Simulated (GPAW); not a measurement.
**S/W(100): work function by functional and basis**

Wanted: work functions and dipole of S/W(100), with the cost of each level.

Main program and level: GPAW 26.7.0; GPAW, PAW setups; slab in vacuum, relaxation, in the first sound run; inputs show where later runs differ.

**1. The structure**

The cell holds 6 atoms: 5 W and 1 S. Cell: a = 3.160 Å, b = 3.160 Å, c = 22.013 Å, α = 90.0°, β = 90.0°, γ = 90.0°. Vacuum lies along c.

**2. Relaxing the atoms**

The atoms are relaxed first, since the surface dipole, and with it the work function, follows the positions of the outer layers. The lowest 3 atoms are held at bulk positions and keep their forces.

run.py reads:

```python
import json
import numpy as np
from ase import Atoms
from ase.constraints import FixAtoms
from ase.optimize import BFGS
from gpaw import GPAW, PW

slab = Atoms(
    ['W', 'W', 'W', 'W', 'W', 'S'],
    positions=[
        [0.00000, 0.00000, 7.00000],
        [1.58000, 1.58000, 8.58000],
        [0.00000, 0.00000, 10.16000],
        [1.58000, 1.58000, 11.74000],
        [0.00000, 0.00000, 13.32000],
        [1.58000, 1.58000, 15.01317]],
    cell=[[3.16, 0.0, 0.0], [0.0, 3.16, 0.0], [0.0, 0.0, 22.01317]],
    pbc=[True, True, False])

slab.calc = GPAW(mode=PW(400), xc='PBE', kpts={'size': (10, 10, 1), 'gamma': True},
                 occupations={'name': 'fermi-dirac', 'width': 0.1}, nbands='160%',
                 convergence={'density': 1e-05}, maxiter=200,
                 poissonsolver={'dipolelayer': 'xy'},
                 symmetry={'tolerance': 1e-3, 'extra_ids': [1, 1, 1, 0, 0, 0]}, txt='slab.txt')
result = {}
slab.set_constraint(FixAtoms([0, 1, 2]))
path = []
opt = BFGS(slab, maxstep=0.2)
opt.attach(lambda: path.append((slab.get_potential_energy(), slab.positions.tolist(), slab.get_forces().tolist())))
result['relaxed'] = bool(opt.run(fmax=0.03, steps=40))
result['path'] = path
energy = slab.get_potential_energy()
fermi = slab.calc.get_fermi_level()
v = slab.calc.get_electrostatic_potential().mean((0, 1)) - fermi
n = slab.calc.get_pseudo_density().mean((0, 1))
L = slab.cell[2, 2]
z = np.arange(len(v)) * L / len(v)
low, high = slab.positions[:, 2].min(), slab.positions[:, 2].max()
below, above = np.interp([low - 4.8, high + 4.8], z, v)
slopes = [np.interp(x, z, np.gradient(v, z)) for x in (low - 4.8, high + 4.8)]
eps = np.array([[slab.calc.get_eigenvalues(k, s) for k in range(len(slab.calc.get_ibz_k_points()))]
                for s in range(slab.calc.get_number_of_spins())]) - fermi
top, bottom = eps[eps < 0].max(), eps[eps > 0].min()
dipole = slab.get_dipole_moment()[2]
print(f'energy {energy:.4f} eV, Fermi level {fermi:.4f} eV, dipole {dipole:.5f} e A')
print(f'potential 4.8 A off the faces, from the Fermi level: lower {below:.4f} eV, upper {above:.4f} eV')
print(f'slope of the potential there: lower {slopes[0]:.5f}, upper {slopes[1]:.5f} eV/A')
print(f'nearest levels on the mesh: {top:.4f} and {bottom:.4f} eV')
print('magnetic moment', round(slab.get_magnetic_moment(), 3))
result.update(energy=energy, fermi=fermi, dipole=dipole, below=below, above=above, slopes=slopes, edges=[top, bottom],
              z=z.tolist(), v=v.tolist(), n=n.tolist(), positions=slab.positions.tolist(),
              forces=slab.get_forces(apply_constraint=False).tolist(), moments=slab.get_magnetic_moments().tolist())
json.dump(result, open('result.json', 'w'))
```

Launch:

```
$ OMP_NUM_THREADS=1 OPENBLAS_NUM_THREADS=1 python run.py
```

What it wrote:

```text
Step          Energy          fmax
BFGS:    0      -58.700908        2.453470
BFGS:    1      -58.861912        2.235246
BFGS:    2      -59.307892        0.551367
BFGS:    3      -59.315789        0.477214
BFGS:    4      -59.329610        0.540329
BFGS:    5      -59.346591        0.393702
BFGS:    6      -59.353957        0.512715
BFGS:    7      -59.364200        0.589403
BFGS:    8      -59.374915        0.487994
BFGS:    9      -59.382747        0.209516
BFGS:   10      -59.385018        0.055282
BFGS:   11      -59.385153        0.004596
energy -59.2975 eV, Fermi level 3.4938 eV, dipole -0.01506 e A
potential 4.8 A off the faces, from the Fermi level: lower 4.2494 eV, upper 4.5277 eV
slope of the potential there: lower -0.00229, upper 0.00019 eV/A
nearest levels on the mesh: -0.0064 and 0.0186 eV
magnetic moment 0.0
```

It took 29 min on 1 thread of Arm Neoverse V1, shared host; peak memory 0.28 GiB.

Step by step:

```tsv
step	energy less that of the first step (eV)	largest force (eV/Å)
1	0.0000	2.4535
2	-0.1602	2.2352
3	-0.6089	0.5514
4	-0.6171	0.4772
5	-0.6303	0.5403
6	-0.6456	0.3937
7	-0.6520	0.5127
8	-0.6616	0.5894
9	-0.6723	0.4880
10	-0.6808	0.2095
11	-0.6838	0.0553
12	-0.6841	0.0046
```

The atoms that moved most (Å):

```tsv
atom	dx	dy	dz	length
S6	0.000	0.000	-0.444	0.444
W5	0.000	0.000	0.076	0.076
W4	0.000	0.000	-0.044	0.044
```

The relaxed structure:

```xyz
6
Lattice="3.1600 0.0000 0.0000 0.0000 3.1600 0.0000 0.0000 0.0000 22.0132" Properties=species:S:1:pos:R:3
W     0.0000    0.0000    7.0000
W     1.5800    1.5800    8.5800
W     0.0000    0.0000   10.1600
W     1.5800    1.5800   11.6963
W     0.0000    0.0000   13.3963
S     1.5800    1.5800   14.5692
```

Numbers from this step:

```
dipole along the normal                    : -0.01506 e·Å
levels nearest the Fermi level on the mesh : -0.006378, 0.01860 eV from the Fermi level
upper work function                        : 4.528 eV
lower work function                        : 4.249 eV
```

The electrostatic potential energy of an electron (without an applied field's), less the Fermi level, planar mean oscillates, so the rows of the table below give means over windows of 1.57 Å about each position, cut where the curve ends. Its maxima inside the range that stand out by 2 % of the span (Å: eV): 7.8: -8.56, 9.3: -9.18, 10.9: -9.77, 12.6: -7.33, 14.0: -13.7. Its minima: 7.0: -20.0, 8.6: -20.6, 10.2: -20.8, 11.6: -20.5, 13.4: -21.7, 14.6: -18.9.

Electrostatic potential energy of an electron (without an applied field's), less the Fermi level, planar mean against z; means over each step:

z (Å), electrostatic potential energy of an electron (without an applied field's), less the Fermi level, planar mean (eV) and a bar from the least value:
```
     0.79        4.3 ##############################
     2.35        4.2 ##############################
     3.92        4.2 #############################
     5.49        1.8 ##########################
     7.06      -13.5 ###
     8.63      -14.6 ##
    10.20      -14.9 #
    11.77      -14.3 ##
    13.34      -15.7 
    14.91       -8.5 ###########
    16.48        4.2 ##############################
    18.05        4.5 ##############################
    19.62        4.5 ##############################
    21.19        4.5 ##############################
```

Table of pseudo valence density, planar mean by z:

```tsv
z (Å)	pseudo valence density, planar mean (e/Å³)
0.00	0
0.63	0
1.26	3.2e-6
1.68	8.5e-6
2.31	3.5e-5
2.94	1.5e-4
3.56	5.9e-4
4.19	0.00237
4.61	0.00597
5.24	0.0234
5.87	0.0972
6.50	0.547
7.13	1.27
7.76	0.531
8.18	0.819
8.81	1.13
9.43	0.526
10.06	1.32
10.69	0.664
11.11	0.612
11.74	1.35
12.37	0.507
13.00	0.793
13.63	1.17
14.05	0.663
14.68	0.403
15.30	0.217
15.93	0.0351
16.56	0.00476
17.19	6.9e-4
17.61	2.0e-4
18.24	3.4e-5
18.87	6.1e-6
19.50	0
20.13	0
20.55	0
21.17	0
21.80	0
```

The relaxation lowered the energy of the cell by 0.684 eV (energies extrapolated to zero smearing; the optimiser's log prints free energies). The largest force left on a free atom is 0.0046 eV/Å.

**3. The slab's potential**

With the geometry fixed, the planar mean of the potential gives the vacuum level on each side.

This step: GPAW, PAW setups; slab in vacuum (GPAW 26.7.0).

Edit run.py of step 2 so:

```diff
@@ -3,4 +3,2 @@
 from ase import Atoms
-from ase.constraints import FixAtoms
-from ase.optimize import BFGS
 from gpaw import GPAW, PW
@@ -13,5 +11,5 @@
         [0.00000, 0.00000, 10.16000],
-        [1.58000, 1.58000, 11.74000],
-        [0.00000, 0.00000, 13.32000],
-        [1.58000, 1.58000, 15.01317]],
+        [1.58000, 1.58000, 11.69630],
+        [0.00000, -0.00000, 13.39630],
+        [1.58000, 1.58000, 14.56925]],
     cell=[[3.16, 0.0, 0.0], [0.0, 3.16, 0.0], [0.0, 0.0, 22.01317]],
@@ -23,10 +21,4 @@
                  poissonsolver={'dipolelayer': 'xy'},
-                 symmetry={'tolerance': 1e-3, 'extra_ids': [1, 1, 1, 0, 0, 0]}, txt='slab.txt')
+                 symmetry={'tolerance': 1e-3}, txt='slab.txt')
 result = {}
-slab.set_constraint(FixAtoms([0, 1, 2]))
-path = []
-opt = BFGS(slab, maxstep=0.2)
-opt.attach(lambda: path.append((slab.get_potential_energy(), slab.positions.tolist(), slab.get_forces().tolist())))
-result['relaxed'] = bool(opt.run(fmax=0.03, steps=40))
-result['path'] = path
 energy = slab.get_potential_energy()
```

What it wrote:

```text
energy -59.2975 eV, Fermi level 3.4937 eV, dipole -0.01522 e A
potential 4.8 A off the faces, from the Fermi level: lower 4.2495 eV, upper 4.5279 eV
slope of the potential there: lower -0.00227, upper 0.00016 eV/A
nearest levels on the mesh: -0.0064 and 0.0186 eV
magnetic moment 0.0
```

It took 2.8 min on 1 thread; peak memory 0.27 GiB.

This step gave:

* dipole along the normal: -0.01522 e·Å
* levels nearest the Fermi level on the mesh: -0.006394, 0.01860 eV from the Fermi level

The electrostatic potential energy of an electron (without an applied field's), less the Fermi level, planar mean oscillates, so the rows of the table below give means over windows of 1.57 Å about each position, cut where the curve ends. Its maxima inside the range that stand out by 2 % of the span (Å: eV): 7.8: -8.56, 9.3: -9.18, 10.9: -9.77, 12.6: -7.33, 14.0: -13.7. Its minima: 7.0: -20.0, 8.6: -20.6, 10.2: -20.8, 11.6: -20.5, 13.4: -21.7, 14.6: -18.9.

Electrostatic potential energy of an electron (without an applied field's), less the Fermi level, planar mean against z; means over each step:

```tsv
z (Å)	electrostatic potential energy of an electron (without an applied field's), less the Fermi level, planar mean (eV)
0.79	4.27
2.35	4.25
3.92	4.17
5.49	1.80
7.06	-13.5
8.63	-14.6
10.20	-14.9
11.77	-14.3
13.34	-15.7
14.91	-8.45
16.48	4.25
18.05	4.53
19.62	4.53
21.19	4.52
```

The pseudo valence density, planar mean oscillates, so the rows of the table below give means over windows of 1.68 Å about each position, cut where the curve ends. Its maxima inside the range that stand out by 2 % of the span (Å: e/Å³): 6.9: 1.31, 8.6: 1.36, 10.1: 1.32, 11.7: 1.35, 13.4: 1.38. Its minima: 7.8: 0.531, 9.4: 0.526, 10.9: 0.553, 12.6: 0.461.

Pseudo valence density, planar mean against z; means over each step:

```tsv
z (Å)	pseudo valence density, planar mean (e/Å³)
2.52	9.9e-5
4.20	0.00411
5.88	0.222
7.56	0.891
9.24	0.906
10.92	0.942
12.60	0.830
14.28	0.658
15.96	0.0761
17.64	4.7e-4
19.32	4.0e-6
```

Force by atom:

```tsv
atom	x (eV/Å)	y (eV/Å)	z (eV/Å)	size
W1	0.00	0.00	1.42	1.42
W2	0.00	0.00	-1.78	1.78
W3	0.00	0.00	0.35	0.35
W4	0.00	0.00	0.00	0.00
W5	0.00	0.00	0.00	0.00
S6	0.00	0.00	0.00	0.00
```

The potential is flat to 0.002 eV/Å where it is read, so the vacuum is wide enough.

**4. Self-consistent run: xc = "revPBE"**

The same geometry under revPBE, to see how far the functional moves the levels against the vacuum.

Edit run.py of step 3 so:

```diff
@@ -17,3 +17,3 @@
 
-slab.calc = GPAW(mode=PW(400), xc='PBE', kpts={'size': (10, 10, 1), 'gamma': True},
+slab.calc = GPAW(mode=PW(400), xc='revPBE', kpts={'size': (10, 10, 1), 'gamma': True},
                  occupations={'name': 'fermi-dirac', 'width': 0.1}, nbands='160%',
```

What it wrote:

```text
energy -56.9114 eV, Fermi level 3.5874 eV, dipole -0.01648 e A
potential 4.8 A off the faces, from the Fermi level: lower 4.1187 eV, upper 4.4201 eV
slope of the potential there: lower -0.00246, upper 0.00018 eV/A
nearest levels on the mesh: -0.0064 and 0.0192 eV
magnetic moment 0.0
```

The job ended after 2.8 min (1 thread; peak memory 0.27 GiB).

This step gave:

| Quantity | Value |
| --- | --- |
| dipole along the normal | -0.01648 e·Å |
| levels nearest the Fermi level on the mesh | -0.006407, 0.01919 eV from the Fermi level |
| upper work function | 4.420 eV |
| lower work function | 4.119 eV |

The electrostatic potential energy of an electron (without an applied field's), less the Fermi level, planar mean oscillates, so the rows of the table below give means over windows of 1.57 Å about each position, cut where the curve ends. Its maxima inside the range that stand out by 2 % of the span (Å: eV): 7.8: -8.62, 9.3: -9.25, 10.9: -9.84, 12.6: -7.40, 14.0: -13.7. Its minima: 7.0: -20.0, 8.6: -20.7, 10.2: -20.8, 11.6: -20.6, 13.4: -21.8, 14.6: -18.9.

Table of electrostatic potential energy of an electron (without an applied field's), less the Fermi level, planar mean by z; means over each step:

z (Å), electrostatic potential energy of an electron (without an applied field's), less the Fermi level, planar mean (eV) and a bar from the least value:
```
     0.79        4.1 ##############################
     2.35        4.1 ##############################
     3.92        4.0 #############################
     5.49        1.7 ##########################
     7.06      -13.5 ###
     8.63      -14.6 ##
    10.20      -14.9 #
    11.77      -14.4 ##
    13.34      -15.8 
    14.91       -8.5 ###########
    16.48        4.1 ##############################
    18.05        4.4 ##############################
    19.62        4.4 ##############################
    21.19        4.4 ##############################
```

The pseudo valence density, planar mean by z:

```tsv
z (Å)	pseudo valence density, planar mean (e/Å³)
0.00	0
0.63	0
1.26	3.6e-6
1.68	9.3e-6
2.31	3.7e-5
2.94	1.5e-4
3.56	5.8e-4
4.19	0.00229
4.61	0.00582
5.24	0.0233
5.87	0.0972
6.50	0.548
7.13	1.27
7.76	0.530
8.18	0.819
8.81	1.13
9.43	0.526
10.06	1.33
10.69	0.664
11.11	0.611
11.74	1.35
12.37	0.507
13.00	0.793
13.63	1.17
14.05	0.663
14.68	0.402
15.30	0.218
15.93	0.0348
16.56	0.00465
17.19	6.9e-4
17.61	2.0e-4
18.24	3.5e-5
18.87	6.6e-6
19.50	0
20.13	0
20.55	0
21.17	0
21.80	0
```

Force by atom:

```tsv
atom	x (eV/Å)	y (eV/Å)	z (eV/Å)	size
W1	0.00	0.00	1.24	1.24
W2	0.00	0.00	-1.79	1.79
W3	0.00	0.00	0.35	0.35
W4	0.00	0.00	0.04	0.04
W5	0.00	0.00	0.03	0.03
S6	0.00	0.00	0.14	0.14
```

The upper face's work function is 4.420 eV, against 4.528 eV in the first plane-wave PBE run at this geometry.

**5. Self-consistent run: xc = "LDA"**

The same geometry under LDA, to see how far the functional moves the levels against the vacuum.

Edit run.py of step 4 so:

```diff
@@ -17,3 +17,3 @@
 
-slab.calc = GPAW(mode=PW(400), xc='revPBE', kpts={'size': (10, 10, 1), 'gamma': True},
+slab.calc = GPAW(mode=PW(400), xc='LDA', kpts={'size': (10, 10, 1), 'gamma': True},
                  occupations={'name': 'fermi-dirac', 'width': 0.1}, nbands='160%',
```

What it wrote:

```text
energy -65.6725 eV, Fermi level 3.1817 eV, dipole -0.01503 e A
potential 4.8 A off the faces, from the Fermi level: lower 4.5354 eV, upper 4.8102 eV
slope of the potential there: lower -0.00187, upper 0.00014 eV/A
nearest levels on the mesh: -0.0088 and 0.0164 eV
magnetic moment 0.0
```

Elapsed: 2.6 min, on 1 thread; peak memory 0.27 GiB.

Numbers from this step:

| Property | Result |
| --- | --- |
| dipole along the normal | -0.01503 e·Å |
| levels nearest the Fermi level on the mesh | -0.008847, 0.01643 eV from the Fermi level |
| upper work function | 4.810 eV |
| lower work function | 4.535 eV |

The upper face's work function is 4.810 eV, against 4.528 eV in the first plane-wave PBE run at this geometry.

**6. Self-consistent run: xc = "vdW-DF2"**

The same geometry under vdW-DF2, to see how far the functional moves the levels against the vacuum (the van der Waals functionals take revPBE setups).

Edit run.py of step 5 so:

```diff
@@ -17,3 +17,3 @@
 
-slab.calc = GPAW(mode=PW(400), xc='LDA', kpts={'size': (10, 10, 1), 'gamma': True},
+slab.calc = GPAW(mode=PW(400), xc='vdW-DF2', kpts={'size': (10, 10, 1), 'gamma': True},
                  occupations={'name': 'fermi-dirac', 'width': 0.1}, nbands='160%',
```

What it wrote:

```text
energy -829.5033 eV, Fermi level 3.4103 eV, dipole -0.01357 e A
potential 4.8 A off the faces, from the Fermi level: lower 4.6059 eV, upper 4.8549 eV
slope of the potential there: lower -0.00356, upper 0.00030 eV/A
nearest levels on the mesh: -0.0113 and 0.0040 eV
magnetic moment 0.0
```

It took 3 min on 1 thread; peak memory 0.4 GiB.

This step gave:

* dipole along the normal: -0.01357 e·Å
* levels nearest the Fermi level on the mesh: -0.01125, 0.004036 eV from the Fermi level
* upper work function: 4.855 eV
* lower work function: 4.606 eV

The electrostatic potential energy of an electron (without an applied field's), less the Fermi level, planar mean oscillates, so the rows of the table below give means over windows of 1.57 Å about each position, cut where the curve ends. Its maxima inside the range that stand out by 2 % of the span (Å: eV): 7.8: -8.81, 9.3: -9.46, 10.9: -10.0, 12.6: -7.61, 14.0: -13.7. Its minima: 7.0: -20.2, 8.6: -20.9, 10.2: -21.1, 11.6: -20.8, 13.4: -22.0, 14.6: -18.9.

The electrostatic potential energy of an electron (without an applied field's), less the Fermi level, planar mean by z; means over each step:

z (Å), electrostatic potential energy of an electron (without an applied field's), less the Fermi level, planar mean (eV) and a bar from the least value:
```
     0.79        4.6 ##############################
     2.35        4.6 ##############################
     3.92        4.5 #############################
     5.49        1.9 ##########################
     7.06      -13.7 ###
     8.63      -14.8 ##
    10.20      -15.2 #
    11.77      -14.6 ##
    13.34      -15.9 
    14.91       -8.4 ###########
    16.48        4.5 ##############################
    18.05        4.9 ##############################
    19.62        4.9 ##############################
    21.19        4.8 ##############################
```

The upper face's work function is 4.855 eV, against 4.528 eV in the first plane-wave PBE run at this geometry.

**7. OptPBE vdW: xc = "optPBE-vdW"**

The same geometry under optPBE-vdW, to see how far the functional moves the levels against the vacuum (the van der Waals functionals take revPBE setups).

Edit run.py of step 6 so:

```diff
@@ -17,3 +17,3 @@
 
-slab.calc = GPAW(mode=PW(400), xc='vdW-DF2', kpts={'size': (10, 10, 1), 'gamma': True},
+slab.calc = GPAW(mode=PW(400), xc='optPBE-vdW', kpts={'size': (10, 10, 1), 'gamma': True},
                  occupations={'name': 'fermi-dirac', 'width': 0.1}, nbands='160%',
```

What it wrote:

```text
energy -148.0923 eV, Fermi level 3.3783 eV, dipole -0.01657 e A
potential 4.8 A off the faces, from the Fermi level: lower 4.4492 eV, upper 4.7527 eV
slope of the potential there: lower -0.00383, upper 0.00026 eV/A
nearest levels on the mesh: -0.0141 and 0.0068 eV
magnetic moment 0.0
```

The job ended after 2.9 min (1 thread; peak memory 0.4 GiB).

This step gave:

| Item | Value |
| --- | --- |
| dipole along the normal | -0.01657 e·Å |
| levels nearest the Fermi level on the mesh | -0.01413, 0.006796 eV from the Fermi level |
| upper work function | 4.753 eV |
| lower work function | 4.449 eV |

The electrostatic potential energy of an electron (without an applied field's), less the Fermi level, planar mean oscillates, so the rows of the table below give means over windows of 1.57 Å about each position, cut where the curve ends. Its maxima inside the range that stand out by 2 % of the span (Å: eV): 7.8: -8.56, 9.3: -9.19, 10.9: -9.77, 12.6: -7.35, 14.0: -13.6. Its minima: 7.0: -19.9, 8.6: -20.6, 10.2: -20.8, 11.6: -20.5, 13.4: -21.7, 14.6: -18.8.

Electrostatic potential energy of an electron (without an applied field's), less the Fermi level, planar mean against z; means over each step:

```tsv
z (Å)	electrostatic potential energy of an electron (without an applied field's), less the Fermi level, planar mean (eV)
0.79	4.47
2.35	4.45
3.92	4.35
5.49	1.89
7.06	-13.4
8.63	-14.6
10.20	-14.9
11.77	-14.3
13.34	-15.7
14.91	-8.39
16.48	4.44
18.05	4.75
19.62	4.75
21.19	4.74
```

The upper face's work function is 4.753 eV, against 4.528 eV in the first plane-wave PBE run at this geometry.

**8. Self-consistent run: xc = "RPBE"**

The same geometry under RPBE, to see how far the functional moves the levels against the vacuum.

Edit run.py of step 7 so:

```diff
@@ -17,3 +17,3 @@
 
-slab.calc = GPAW(mode=PW(400), xc='optPBE-vdW', kpts={'size': (10, 10, 1), 'gamma': True},
+slab.calc = GPAW(mode=PW(400), xc='RPBE', kpts={'size': (10, 10, 1), 'gamma': True},
                  occupations={'name': 'fermi-dirac', 'width': 0.1}, nbands='160%',
```

What it wrote:

```text
energy -56.3865 eV, Fermi level 3.6054 eV, dipole -0.01761 e A
potential 4.8 A off the faces, from the Fermi level: lower 4.0983 eV, upper 4.4203 eV
slope of the potential there: lower -0.00266, upper 0.00019 eV/A
nearest levels on the mesh: -0.0061 and 0.0199 eV
magnetic moment 0.0
```

Elapsed: 2.8 min, on 1 thread; peak memory 0.27 GiB.

Numbers from this step:

| Quantity | Value |
| --- | --- |
| dipole along the normal | -0.01761 e·Å |
| levels nearest the Fermi level on the mesh | -0.006099, 0.01987 eV from the Fermi level |
| upper work function | 4.420 eV |
| lower work function | 4.098 eV |

The upper face's work function is 4.420 eV, against 4.528 eV in the first plane-wave PBE run at this geometry.

(Continued in part 2 of 2.)

[Logs are printed without paths, hosts, clocks, repeated set-up lines and the standing remarks that a program may print on its own settings, such as how far it seeks lower states.]

[Hosts, paths, dates, database ids (printed as entryN), source tags and the programs' standing remarks are cut or masked in the printed files.]
